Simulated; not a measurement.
Records of electronic-structure calculations.

Stack of 1T-CaCl2 under WGe2As4, shifted by two thirds of the diagonal in a perpendicular field. The cell holds 10 atoms: 2 Cl, 1 Ca, 4 As, 2 Ge and 1 W. Its edges and angles: a = 3.703 Å, b = 3.703 Å, c = 34.400 Å, α = 90.0°, β = 90.0°, γ = 120.0°. Regions: layer 1: 1T-CaCl2, 3 atoms (2 Cl and 1 Ca); layer 2: WGe2As4, 7 atoms (4 As, 2 Ge and 1 W). Vacuum lies along c. The calculation used plane-wave DFT, PBE-D3(BJ), built-in PAW (and 2 further levels or steps), with cutoff 420 eV, 12×12×1 k-mesh, smearing width 0.05 eV, 2 layers, stack of 1T-CaCl2 under WGe2As4, shifted by two thirds of the diagonal, PAW set soft 2 in one of its runs. The gap without field is 0.406 eV and the ionisation energy, upper face is 4.83 eV. The electron affinity, upper face is 4.43 eV and the step between the vacuum levels is 0.155 eV. The equivalent conductor thickness, atoms held is 16.2 Å. The equivalent conductor thickness, atoms relaxed is 16.7 Å. It took 11 runs, 11 min in all on 4 threads of Intel Xeon Platinum 8375C at 2.90GHz (Ice Lake), shared host (the runs of this entry). The induced dipole equals that of a perfect conductor 16.20 Å thick, while the outer atoms lie 16.40 Å apart; an out-of-plane ε follows only once a thickness t is chosen, by 1 − 1/ε = 16.20 Å / t. The two faces differ: the vacuum level above lies 0.15 eV higher than the one below. The program's warnings: xc potential rough in thin density. Semilocal functionals give gaps that are too small, and excitons are not included. Spin-orbit coupling is left out, which matters for the bands of elements this heavy. The outer anions sit over the metal atoms, one of several polytypes of such layers and not the lowest for every compound.

[Hosts, paths, dates, database ids (printed as entryN), source tags and the programs' standing remarks are cut or masked in the printed files.]

[Maps of the electrostatic potential energy from the program leave out the sawtooth potential of an applied field or a dipole correction, so their vacuum need not be flat; planar profiles and work functions include it.]
